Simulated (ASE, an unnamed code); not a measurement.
# Settings and their price: twisted h-BP/Hf2CO2 MXene bilayer, 27.80° (91 atoms)

The cell holds 91 atoms: 13 B, 13 P, 13 C, 26 Hf and 26 O. Cell: a = 11.682 Å, b = 11.682 Å, c = 19.750 Å, α = 90.0°, β = 90.0°, γ = 120.0°. It derives from BP and Hf2CO2. h-BP (a = 3.21 Å) under Hf2CO2 MXene (a = 3.27 Å), bilayer, commensurate cell of 13 unit cells a layer, twist 27.80 deg, both strained to the mean lattice constant; facing planes 3.17 Å apart; 12 Å of vacuum; layers as built, displaced by a Gaussian of 0.01 Å. Regions: layer 1, 26 atoms (13 B and 13 P); layer 2, 65 atoms (13 C, 26 Hf and 26 O). Vacuum lies along c.

Geometry: as in the input.

Reference run: Kohn-Sham DFT, PBE+D4, PAW (set soft_2), plane waves (unnamed code), cutoff 420 eV, Γ point, fermi-dirac smearing of 0.025 eV.

- r.m.s. force component: 0.2598 eV/Å
- gap (highest filled to lowest empty level): 1.596 eV
- SCF cycles: 10
- time: 36 s on 8 threads of Arm Neoverse V2, shared host

Variants, in no order:
A. own harder PAW set (930 eV)
B. functional revPBE+D4
C. isolated slab (cell lengthened by the program)

Q: Order the variants from the smallest to the largest r.m.s. change of the forces.

C, A, B.

```csv
variant,"Δ force, r.m.s. (meV/Å)",share of r.m.s. force (%)
C. isolated slab (cell lengthened by the program),0.38,0.146
A. own harder PAW set (930 eV),2.05,0.790
B. functional revPBE+D4,23.0,8.84
```

[Logs are printed without paths, hosts, clocks, repeated set-up lines and the standing remarks that a program may print on its own settings, such as how far it seeks lower states.]

[Hosts, paths, dates, database ids (printed as entryN), source tags and the programs' standing remarks are cut or masked in the printed files.]
